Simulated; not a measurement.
# 1T-CaF2 bilayer (AB) in a perpendicular field, part 2 of 4

Wanted: the out-of-plane response of the 1T-CaF2 bilayer (AB). A positive field points along +c.

Plane-wave DFT, PBE-D4, built-in PAW (the session's first sound run).

So far. Step 2 (Relaxation): The lattice constant a goes from 3.580 to 3.724 Å.

## Step 3: Single point, field 0

A sawtooth potential applies the field, turning back in the middle of the vacuum. With the dipole correction the typed value is the field outside the slab. The induced dipole is small, so the SCF threshold is tight.

The cell differs from the one that the last finished run ended in (c 43.776 → 23.079 Å).

Input file input.yaml:

```yaml
crystal:
  lattice:
    - [3.7236034674, 0.0, 0.0]
    - [-1.8618017337, 3.2247351964, 0.0]
    - [0.0, 0.0, 23.0789866196]
  atoms:
    - { symbol: F, position: [0.6666666667, 0.3333333333, 0.3899651292] }
    - { symbol: Ca, position: [0.0, 0.0, 0.4285216591] }
    - { symbol: F, position: [0.3333333333, 0.6666666667, 0.4659539422] }
    - { symbol: F, position: [0.0, 0.0, 0.5340460578] }
    - { symbol: Ca, position: [0.3333333333, 0.6666666667, 0.5714783409] }
    - { symbol: F, position: [0.6666666667, 0.3333333333, 0.6100348708] }
kpoints:
  mp_grid: { grid: [18, 18, 1] }
  band_path:
    path: [[0, 0, 0], [0.5, 0, 0], [0.33333333, 0.33333333, 0], [0, 0, 0]]
    npoints: 16
hamiltonian:
  xc: pbe
  dispersion: d4
scf:
  occupations: { method: fermi_dirac, width: 0.02585 }
  convergence: { dr2_threshold: 1.0e-10 }
efield:
  axis: 3
  dipole_correction: true
  ramp_position: 0.97
  ramp_width: 0.06
  amplitude: 0
output:
  dos: { projected: true, e_range: [-6, 5] }
  bader: true
  write_potential: true
  write_density: true
  volumetric_format: npy
  elf: true
```

Launch:

```
$ dft run input.yaml --threads 4 --pin off --max-ram 6144MiB --backend cpu --events-out ev --progress --plain --runs-dir out
```

Numbers of over 12 decimals in the logs are rounded to 6 here.

The log of the run:

```text
[...]
Crystal: 6 atoms, lattice volume = 277.124 Å³
Basis set: ecut = 420 eV, 5441 PW (Γ)
Bands: 30, of which v1, the nominal top of the filled ones, is band 24 counted from 1 (23 counted from 0)
Symmetry: 6 space group operations
k-points: 37 of 324 (time reversal used)
[...]
SCF iter   1: F=—  HF=-6879.575239 eV  |F-HF|=—  |Δ(HF+E_count)|=         —  Δρ=7.84e-4  dr2=4.49e-3  ethr=1.77e-3  p=0.000 e·Å  D=7.73e-14 V/Å  ΔV_dip=-0.00 eV  dr2_dipole=2.61e-9  V_vac-E_F(+/−)=4.77/4.77 eV  ⟨swp⟩=14.4  Hψ=7927  notcnv=0
efield: sawtooth ramp at fractional position 0.9700 (set: `efield.ramp_position`, or a place that a band, a saddle search or an elastic batch's reference lends), width 0.0600; the density the first Hamiltonian is built on has a dipole p = 0.000 e·Å; the dipole correction subtracts the counter field D = 7.73e-14 V/Å, which shifts the + side's vacuum level by -0.00 eV against the − side's; the planar-averaged density in the ramp window peaks in size at 3.6e-6 e/Å³
[...]
SCF iter   2: F=—  HF=-6879.576151 eV  |F-HF|=—  |Δ(HF+E_count)|=   9.12e-4  Δρ=8.59e-4  dr2=1.57e-3  ethr=9.35e-6  p=-0.000 e·Å  D=-1.79e-5 V/Å  ΔV_dip=0.00 eV  dr2_dipole=2.03e-9  V_vac-E_F(+/−)=4.84/4.84 eV  ⟨swp⟩=3.1  Hψ=2404  notcnv=0  defer=61
[...]
SCF iter   9: F=-6879.575993 eV  HF=-6879.575993 eV  |F-HF|=3.73e-11  |Δ(HF+E_count)|=  4.73e-10  Δρ=8.89e-8  dr2=1.45e-11  ethr=1.00e-12  p=-0.000 e·Å  D=-1.33e-6 V/Å  ΔV_dip=0.00 eV  dr2_dipole=4.28e-14  V_vac-E_F(+/−)=4.93/4.93 eV  ⟨swp⟩=11.6  Hψ=3927  notcnv=0
SCF 1 converged in 9 iterations: F = -6879.575993 eV  dr2 = 1.45e-11
[...]
NSCF: frozen V_eff on 49 k-points
efield: sawtooth ramp at fractional position 0.9700 (kept from the solve that this one continues, or follows in the run), width 0.0600; the density the first Hamiltonian is built on has a dipole p = -0.000 e·Å; the dipole correction subtracts the counter field D = -1.33e-6 V/Å, which shifts the + side's vacuum level by +0.00 eV against the − side's; the planar-averaged density in the ramp window peaks in size at 2.3e-7 e/Å³
[...]
SCF converged after 9 iterations
Free energy (F): -6879.575993 eV
[...]
Internal energy: -6879.575993 eV  (E = F + TS)
E sigma→0 (E₀):  -6879.575993 eV
Fermi energy:    -1.478046 eV
Dipole field:    D = -0.000002 V/Å  (p = -0.000002 e·Å, saw-weighted, corrected)
Work function:   Φ+ = 4.9291 eV   Φ− = 4.9291 eV
Levels:          The Fermi level and band energies are counted from a zero that moves with the ramp; work functions are not
[...]
--- Band table (eV; the first three rows and the last of 37) ---
  k-point 0: bands = [... 20 lower, -5.4113, -5.2686, -5.2249, -5.2249, 1.9575, 2.3563, 3.4125, 3.9534, ... 2 higher]
  k-point 1: bands = [... 20 lower, -5.4217, -5.2416, -5.2331, -5.2278, 2.0174, 2.3989, 3.4584, 3.9549, ... 2 higher]
  k-point 2: bands = [... 20 lower, -5.4377, -5.2380, -5.2379, -5.1975, 2.1887, 2.5245, 3.5920, 3.9155, ... 2 higher]
  k-point 36: bands = [... 20 lower, -5.2998, -5.2873, -5.2873, -5.1027, 3.6672, 4.0172, 4.0172, 4.3341, ... 2 higher]
--- Bader charges: 6 sites ---
  site symbol  charge [e]  shift [e]
     0      F     -0.8340     0.0003
     1     Ca      1.6616     0.0006
     2      F     -0.8276     0.0003
     3      F     -0.8276     0.0003
     4     Ca      1.6616     0.0006
     5      F     -0.8340     0.0003
  estimated error of the sums over rays = 2.0e-4 e
```

Wall time 15 s (4 threads of Intel Xeon Platinum 8488C (Sapphire Rapids), shared host); peak memory 0.78 GiB; 57 s of CPU time.

Numbers from this step:

| Quantity | Value |
| --- | --- |
| gap on the k-mesh | 6.976 eV |
| dipole along the normal | -2.40e-6 e·Å |
| gap along the path | 6.975 eV |
| smallest direct gap along the path | 7.182 eV |
| ionisation energy, upper face | 8.469 eV |
| electron affinity, upper face | 1.493 eV |
| gap, the smaller of path and mesh | 6.975 eV |

Running mean over a fixed 2.7 Å (it still follows the layers) of the planar mean; the ramp of the sawtooth is left out. The electron's electrostatic potential energy less the Fermi level by z:

z (Å), electron's electrostatic potential energy less the Fermi level (eV) and a bar from the least value:
```
      3.5       4.93 ##############################
      4.0       4.93 ##############################
      4.5       4.93 ##############################
      5.0       4.93 ##############################
      5.5       4.93 ##############################
      6.0       4.92 ##############################
      6.5       4.90 ##############################
      7.0       4.76 #############################
      7.5       3.87 ###########################
      8.0       2.04 #####################
      8.5      -0.27 ##############
      9.0      -2.63 #######
      9.5      -4.48 ##
     10.0      -5.03 
     10.5      -4.05 ###
     11.0      -3.24 #####
     11.5      -2.95 ######
     12.0      -3.16 ######
     12.5      -3.89 ###
     13.0      -4.94 
     13.5      -4.68 #
     14.0      -2.98 ######
     14.5      -0.66 #############
     15.0       1.70 ####################
     15.5       3.62 ##########################
     16.0       4.70 #############################
     16.5       4.89 ##############################
     17.0       4.92 ##############################
     17.5       4.93 ##############################
     18.0       4.93 ##############################
     18.5       4.93 ##############################
     19.0       4.93 ##############################
     19.5       4.93 ##############################
     20.0       4.93 ##############################
```

The density of states has structure finer than the step of the table below, so its rows give means over 0.5 eV, whole bins alone (the curve runs from -6 to 5 eV). Peaks (eV: height): -5.28: 25.2, -4.84: 19.5, -4.18: 23.8, -4.13: 24.2, -3.99: 38.7, -3.71: 32.5, -3.55: 27.8.

Table of density of states by energy, zero at the Fermi level of the run, which the smearing sets inside the gap; means over each step:

energy (eV), density of states (states/eV a cell) and a bar:
```
     -5.5        9.2 ##################
     -5.0        6.3 ############
     -4.5        6.9 #############
     -4.0       15.7 ##############################
     -3.5        7.7 ###############
     -3.0        0.0 
     -2.5        0.0 
     -2.0        0.0 
     -1.5        0.0 
     -1.0        0.0 
     -0.5        0.0 
      0.0        0.0 
      0.5        0.0 
      1.0        0.0 
      1.5        0.0 
      2.0        0.0 
      2.5        0.0 
      3.0        0.0 
      3.5        0.2 
      4.0        0.9 ##
      4.5        1.3 ##
```

Projected DOS per atom over height of the atomic layer and energy from the Fermi level. Layers: F Ca F F Ca F from below.

Ten even steps from '_' (0.00 states/eV) to '@' (4.82 states/eV), each cell a mean:
```
____________
____________
____________
____________
____________
____________
____________
____________
____________
____________
____________
____________
____________
____________
____________
____________
____________
@@__++++__@@
%%__::::__%%
==__====__==
____####____
____----____
```
Columns: height of the atomic layer (Å) from 9 to 14.1 (not evenly spaced); rows upwards: energy from the Fermi level (eV) from -5.96 to 4.93.

Electronic bands along the path, in eV, zero at the Fermi level of the run, which the smearing sets inside the gap:

```csv
point,band 21,band 22,band 23,band 24,band 25,band 26,band 27,band 28
Γ,-3.93,-3.79,-3.75,-3.75,3.44,3.83,4.89,5.43
halfway,-3.87,-3.83,-3.72,-3.62,4.43,4.61,5.10,5.51
M,-4.01,-3.96,-3.67,-3.55,4.83,5.28,5.61,5.78
halfway,-4.00,-3.83,-3.70,-3.58,4.97,5.38,5.63,5.80
K,-3.82,-3.81,-3.81,-3.62,5.15,5.50,5.50,5.81
halfway,-4.00,-3.78,-3.70,-3.61,4.67,4.83,5.11,5.50
Γ,-3.93,-3.79,-3.75,-3.75,3.44,3.83,4.89,5.43
```

Electrostatic potential energy in the ca plane at fractional y = 0.000, with atoms of Ca and F within 0.2 Å of it. With pseudopotentials it is smooth inside the atoms' cores, unlike the true potential.

Ten even steps from '0' (-39 eV) to '9' (3 eV), each cell a mean:
```
99999999999999999999740001687101899999999999
99999999999999999999873125899757999999999999
99999999999999999999987678899999889999999999
99999999999999999999999889999998888999999999
99999999999999999999999999999988778999999999
99999999999999999999999999999988788999999999
99999999999999999999998888999998888999999999
99999999999999999999875446899988999999999999
99999999999999999999851003788413899999999999
99999999999999999998740001686000799999999999
```
Columns run along c (16.0 Å, from fractional 0.06 to 0.76 of the cell; values clipped at the 3rd and 97th percentile), rows up along a (3.7 Å). Atoms in or near the plane, at fractional coordinates: Ca at (0.43, 0.00), F at (0.53, 0.00).

ELF in the ca plane at fractional y = 0.000, with atoms of Ca and F within 0.2 Å of it. It is the smooth field of the valence electrons, not physical close to the nuclei.

Values, 6 rows by 16 columns, each cell a mean:
```
0.00 0.00 0.00 0.00 0.00 0.00 0.00 0.27 0.83 0.43 0.63 0.71 0.11 0.01 0.00 0.00
0.00 0.00 0.00 0.00 0.00 0.00 0.04 0.09 0.28 0.10 0.22 0.25 0.04 0.10 0.02 0.00
0.00 0.00 0.00 0.00 0.00 0.01 0.12 0.37 0.08 0.29 0.06 0.06 0.10 0.26 0.05 0.00
0.00 0.00 0.00 0.00 0.00 0.01 0.11 0.29 0.06 0.20 0.06 0.06 0.08 0.23 0.04 0.00
0.00 0.00 0.00 0.00 0.00 0.00 0.02 0.09 0.52 0.18 0.38 0.44 0.04 0.06 0.01 0.00
0.00 0.00 0.00 0.00 0.00 0.00 0.00 0.34 0.83 0.48 0.65 0.70 0.16 0.00 0.00 0.00
```
Columns run along c (16.0 Å, from fractional 0.06 to 0.76 of the cell), rows up along a (3.7 Å). Atoms in or near the plane, at fractional coordinates: Ca at (0.43, 0.00), F at (0.53, 0.00).

Valence density in the ca plane at fractional y = 0.000, with atoms of Ca and F within 0.2 Å of it. It is the smooth field of the valence electrons, not physical close to the nuclei.

Ten steps, logarithmic in the rise over the least value, from '0' (0 e/Å³) to '9' (12 e/Å³), each cell a mean:
```
00000000000000000000147886324898410000000000
00000000000000000000025654112454210000000000
00000000000000000000012321101222111000000000
00000000000000000000111111110011111110000000
00000000000000000000111111110001222210000000
00000000000000000000111111110001122110000000
00000000000000000000111111100111111100000000
00000000000000000000013442112343210000000000
00000000000000000000136775213676310000000000
00000000000000000000147886325898510000000000
```
Columns run along c (16.0 Å, from fractional 0.06 to 0.76 of the cell), rows up along a (3.7 Å). Atoms in or near the plane, at fractional coordinates: Ca at (0.43, 0.00), F at (0.53, 0.00).

The gap is 6.98 eV, with the valence edge 8.47 eV and the conduction edge 1.49 eV under the upper vacuum level.

## Step 4: Single point, field 0.1 V/Å

Changes to input.yaml since step 3:

```diff
@@ -28,6 +28,4 @@
   ramp_width: 0.06
-  amplitude: 0
+  amplitude: 0.1
 output:
-  dos: { projected: true, e_range: [-6, 5] }
-  bader: true
   write_potential: true
@@ -35,2 +33 @@
   volumetric_format: npy
-  elf: true
```

The log of the run:

```text
[...]
Crystal: 6 atoms, lattice volume = 277.124 Å³
Basis set: ecut = 420 eV, 5441 PW (Γ)
Bands: 30, of which v1, the nominal top of the filled ones, is band 24 counted from 1 (23 counted from 0)
Symmetry: 6 space group operations
k-points: 37 of 324 (time reversal used)
[...]
k-point 0: bands = [... 20 lower, -5.4419, -5.2339, -5.1924, -5.1924, 1.8723, 2.4135, 3.1333, 3.8930, ... 2 higher]
  k-point 1: bands = [... 20 lower, -5.4512, -5.2123, -5.2007, -5.1962, 1.9285, 2.4604, 3.1788, 3.9007, ... 2 higher]
  k-point 2: bands = [... 20 lower, -5.4680, -5.2093, -5.2085, -5.1713, 2.0893, 2.5981, 3.3144, 3.8715, ... 2 higher]
  k-point 36: bands = [... 20 lower, -5.3309, -5.3063, -5.2367, -5.0663, 3.6630, 3.9525, 4.0476, 4.3002, ... 2 higher]
[key lines of the parts left out:]
SCF converged after 12 iterations
Free energy (F): -6879.577279 eV
Fermi energy:    -1.504283 eV
Dipole field:    D = 0.016803 V/Å  (p = 0.025733 e·Å, saw-weighted, corrected)
```

The job ended after 9.3 s (4 threads; peak memory 0.74 GiB).

The dipole is 0.0257 e·Å, and the gap 6.860 eV.

## Step 5: Atoms held, field -0.1 V/Å

Changes to input.yaml since step 4:

```diff
@@ -28,3 +28,3 @@
   ramp_width: 0.06
-  amplitude: 0.1
+  amplitude: -0.1
 output:
```

The log of the run:

```text
[...]
Crystal: 6 atoms, lattice volume = 277.124 Å³
Basis set: ecut = 420 eV, 5441 PW (Γ)
Bands: 30, of which v1, the nominal top of the filled ones, is band 24 counted from 1 (23 counted from 0)
Symmetry: 6 space group operations
k-points: 37 of 324 (time reversal used)
[...]
k-point 0: bands = [... 20 lower, -5.4419, -5.2340, -5.1924, -5.1924, 1.8724, 2.4134, 3.1320, 3.8927, ... 2 higher]
  k-point 1: bands = [... 20 lower, -5.4512, -5.2124, -5.2007, -5.1962, 1.9286, 2.4603, 3.1775, 3.9006, ... 2 higher]
  k-point 2: bands = [... 20 lower, -5.4680, -5.2094, -5.2085, -5.1714, 2.0894, 2.5980, 3.3131, 3.8714, ... 2 higher]
  k-point 36: bands = [... 20 lower, -5.3309, -5.3063, -5.2367, -5.0663, 3.6630, 3.9526, 4.0475, 4.3001, ... 2 higher]
[key lines of the parts left out:]
SCF converged after 12 iterations
Free energy (F): -6879.577280 eV
Fermi energy:    -1.504253 eV
Dipole field:    D = -0.016805 V/Å  (p = -0.025737 e·Å, saw-weighted, corrected)
```

Wall time 9.2 s (4 threads); peak memory 0.75 GiB.

The dipole is -0.0257 e·Å, and the gap 6.860 eV.

## Step 6: Single point, field 0.2 V/Å

Changes to input.yaml since step 5:

```diff
@@ -28,3 +28,3 @@
   ramp_width: 0.06
-  amplitude: -0.1
+  amplitude: 0.2
 output:
```

The log of the run:

```text
[...]
Crystal: 6 atoms, lattice volume = 277.124 Å³
Basis set: ecut = 420 eV, 5441 PW (Γ)
Bands: 30, of which v1, the nominal top of the filled ones, is band 24 counted from 1 (23 counted from 0)
Symmetry: 6 space group operations
k-points: 37 of 324 (time reversal used)
[...]
k-point 0: bands = [... 20 lower, -5.5040, -5.1595, -5.1242, -5.1242, 1.6815, 2.4585, 2.6951, 3.7850, ... 2 higher]
  k-point 1: bands = [... 20 lower, -5.5120, -5.1434, -5.1332, -5.1290, 1.7334, 2.5116, 2.7389, 3.8144, ... 2 higher]
  k-point 2: bands = [... 20 lower, -5.5280, -5.1507, -5.1436, -5.1048, 1.8835, 2.6669, 2.8685, 3.8392, ... 2 higher]
  k-point 36: bands = [... 20 lower, -5.3905, -5.2819, -5.1697, -4.9900, 3.6505, 3.8743, 4.0186, 4.3198, ... 2 higher]
[key lines of the parts left out:]
SCF converged after 12 iterations
Free energy (F): -6879.581139 eV
Fermi energy:    -1.564515 eV
Dipole field:    D = 0.033611 V/Å  (p = 0.051474 e·Å, saw-weighted, corrected)
```

Wall time 9.4 s (4 threads); peak memory 0.74 GiB.

The dipole is 0.0515 e·Å, and the gap 6.603 eV.

## Step 7: Single point, field -0.2 V/Å

Changes to input.yaml since step 6:

```diff
@@ -28,3 +28,3 @@
   ramp_width: 0.06
-  amplitude: 0.2
+  amplitude: -0.2
 output:
```

The log of the run:

```text
[...]
Crystal: 6 atoms, lattice volume = 277.124 Å³
Basis set: ecut = 420 eV, 5441 PW (Γ)
Bands: 30, of which v1, the nominal top of the filled ones, is band 24 counted from 1 (23 counted from 0)
Symmetry: 6 space group operations
k-points: 37 of 324 (time reversal used)
[...]
k-point 0: bands = [... 20 lower, -5.5040, -5.1595, -5.1243, -5.1243, 1.6816, 2.4580, 2.6941, 3.7849, ... 2 higher]
  k-point 1: bands = [... 20 lower, -5.5120, -5.1434, -5.1332, -5.1290, 1.7336, 2.5110, 2.7379, 3.8142, ... 2 higher]
  k-point 2: bands = [... 20 lower, -5.5279, -5.1507, -5.1437, -5.1048, 1.8837, 2.6663, 2.8674, 3.8391, ... 2 higher]
  k-point 36: bands = [... 20 lower, -5.3905, -5.2819, -5.1697, -4.9900, 3.6506, 3.8743, 4.0186, 4.3197, ... 2 higher]
[key lines of the parts left out:]
SCF converged after 12 iterations
Free energy (F): -6879.581140 eV
Fermi energy:    -1.564457 eV
Dipole field:    D = -0.033613 V/Å  (p = -0.051478 e·Å, saw-weighted, corrected)
```

Run time: 9.6 s. Hardware: 4 threads; peak memory 0.75 GiB.

The dipole is -0.0515 e·Å, and the gap 6.603 eV.

## Step 8: Single point, field 0.35 V/Å

Changes to input.yaml since step 7:

```diff
@@ -28,4 +28,6 @@
   ramp_width: 0.06
-  amplitude: -0.2
+  amplitude: 0.35
 output:
+  dos: { projected: true, e_range: [-6, 5] }
+  bader: true
   write_potential: true
@@ -33 +35,2 @@
   volumetric_format: npy
+  elf: true
```

The log of the run:

```text
[...]
Crystal: 6 atoms, lattice volume = 277.124 Å³
Basis set: ecut = 420 eV, 5441 PW (Γ)
Bands: 30, of which v1, the nominal top of the filled ones, is band 24 counted from 1 (23 counted from 0)
Symmetry: 6 space group operations
k-points: 37 of 324 (time reversal used)
[...]
k-point 36: bands = [... 20 lower, -5.4763, -5.1900, -5.0537, -4.8539, 3.6176, 3.7458, 3.9033, 4.4107, ... 2 higher]
--- Bader charges: 6 sites ---
  site symbol  charge [e]  shift [e]
     0      F     -0.8388     0.0003
     1     Ca      1.6599     0.0006
     2      F     -0.8270     0.0003
     3      F     -0.8279     0.0003
     4     Ca      1.6631     0.0006
     5      F     -0.8292     0.0003
  estimated error of the sums over rays = 2.7e-4 e
[key lines of the parts left out:]
SCF converged after 12 iterations
Free energy (F): -6879.591758 eV
Fermi energy:    -1.709522 eV
Dipole field:    D = 0.058839 V/Å  (p = 0.090111 e·Å, saw-weighted, corrected)
```

Elapsed: 16 s, on 4 threads; peak memory 0.75 GiB.

The dipole is 0.0901 e·Å, and the gap 6.059 eV.

## Step 9: Response, atoms held

This step: plane-wave DFT, PBE-D4, built-in PAW; response to a field along the normal, atoms held.

The dipoles give the slope, and the difference of two potentials shows where the field is screened.

This step gave:

| Property | Result |
| --- | --- |
| equivalent conductor thickness p/(ε₀AE) | 3.878 Å |
| distance between the outer atoms | 5.079 Å |

The dipole of the cell by applied field:

```csv
applied field (V/Å),dipole of the cell (e·Å)
-0.200,-0.0515
-0.100,-0.0257
0.000,-2.4e-6
0.100,0.0257
0.200,0.0515
0.350,0.0901
```

Local field over the applied field, running mean. From the potentials at -0.1 and 0.1 V/Å; running mean over 2.5 Å. The local field over applied field by z:

```csv
z (Å),local field over applied field
4.04,1.000
4.47,1.000
4.90,1.000
5.19,0.999
5.63,0.998
6.06,0.993
6.49,0.981
6.92,0.951
7.21,0.915
7.64,0.838
8.08,0.744
8.51,0.637
8.94,0.535
9.38,0.457
9.66,0.430
10.10,0.416
10.53,0.422
10.96,0.444
11.40,0.460
11.68,0.460
12.12,0.444
12.55,0.422
12.98,0.416
13.41,0.430
13.70,0.457
14.14,0.535
14.57,0.637
15.00,0.744
15.43,0.838
15.87,0.915
16.16,0.951
16.59,0.981
17.02,0.993
17.45,0.998
17.89,0.999
18.17,1.000
18.61,1.000
19.04,1.000
```

Electrons, planar mean, per unit field. Table of induced electron density by z:

```csv
z (Å),induced electron density (e/Å³ per V/Å)
4.04,4.2e-8
4.47,3.7e-7
4.90,1.1e-6
5.19,2.5e-6
5.63,8.1e-6
6.06,2.6e-5
6.49,7.8e-5
6.92,2.2e-4
7.21,4.3e-4
7.64,0.00105
8.08,0.00212
8.51,0.00230
8.94,0.00112
9.38,0.00105
9.66,-1.1e-4
10.10,-3.5e-6
10.53,-0.00172
10.96,2.9e-4
11.40,-2.8e-4
11.68,2.8e-4
12.12,-3.0e-4
12.55,0.00172
12.98,3.0e-6
13.41,1.1e-4
13.70,-0.00105
14.14,-0.00112
14.57,-0.00230
15.00,-0.00212
15.43,-0.00105
15.87,-4.3e-4
16.16,-2.2e-4
16.59,-7.7e-5
17.02,-2.6e-5
17.45,-8.1e-6
17.89,-2.5e-6
18.17,-1.1e-6
18.61,-3.7e-7
19.04,-4.1e-8
```

The smaller of the gaps on the path and on the k-mesh, counted as 0 under 0.03 eV; in a wide-gap layer a fall can come from a state in the tilted vacuum. The gap by applied field:

```csv
applied field (V/Å),gap (eV)
-0.200,6.60
-0.100,6.86
0.000,6.98
0.100,6.86
0.200,6.60
0.350,6.06
```

By hand: between -0.1 and 0.1 V/Å the dipole changes by 0.05147 e·Å, a slope of 0.2574 e·Å²/V. A perfect conductor of thickness t has p = ε₀AEt, so t = 180.95 × 0.2574 / 12.008 = 3.88 Å (e/ε₀ = 180.95 V·Å, A in Å²).

The induced dipole is that of a conductor 3.88 Å thick.

(Part 2 of 4 ends here.)

[Logs are printed without paths, hosts, clocks, repeated set-up lines and the standing remarks that a program may print on its own settings, such as how far it seeks lower states.]

[Hosts, paths, dates, database ids (printed as entryN), source tags and the programs' standing remarks are cut or masked in the printed files.]

[Maps of the electrostatic potential energy from the program leave out the sawtooth potential of an applied field or a dipole correction, so their vacuum need not be flat; planar profiles and work functions include it.]
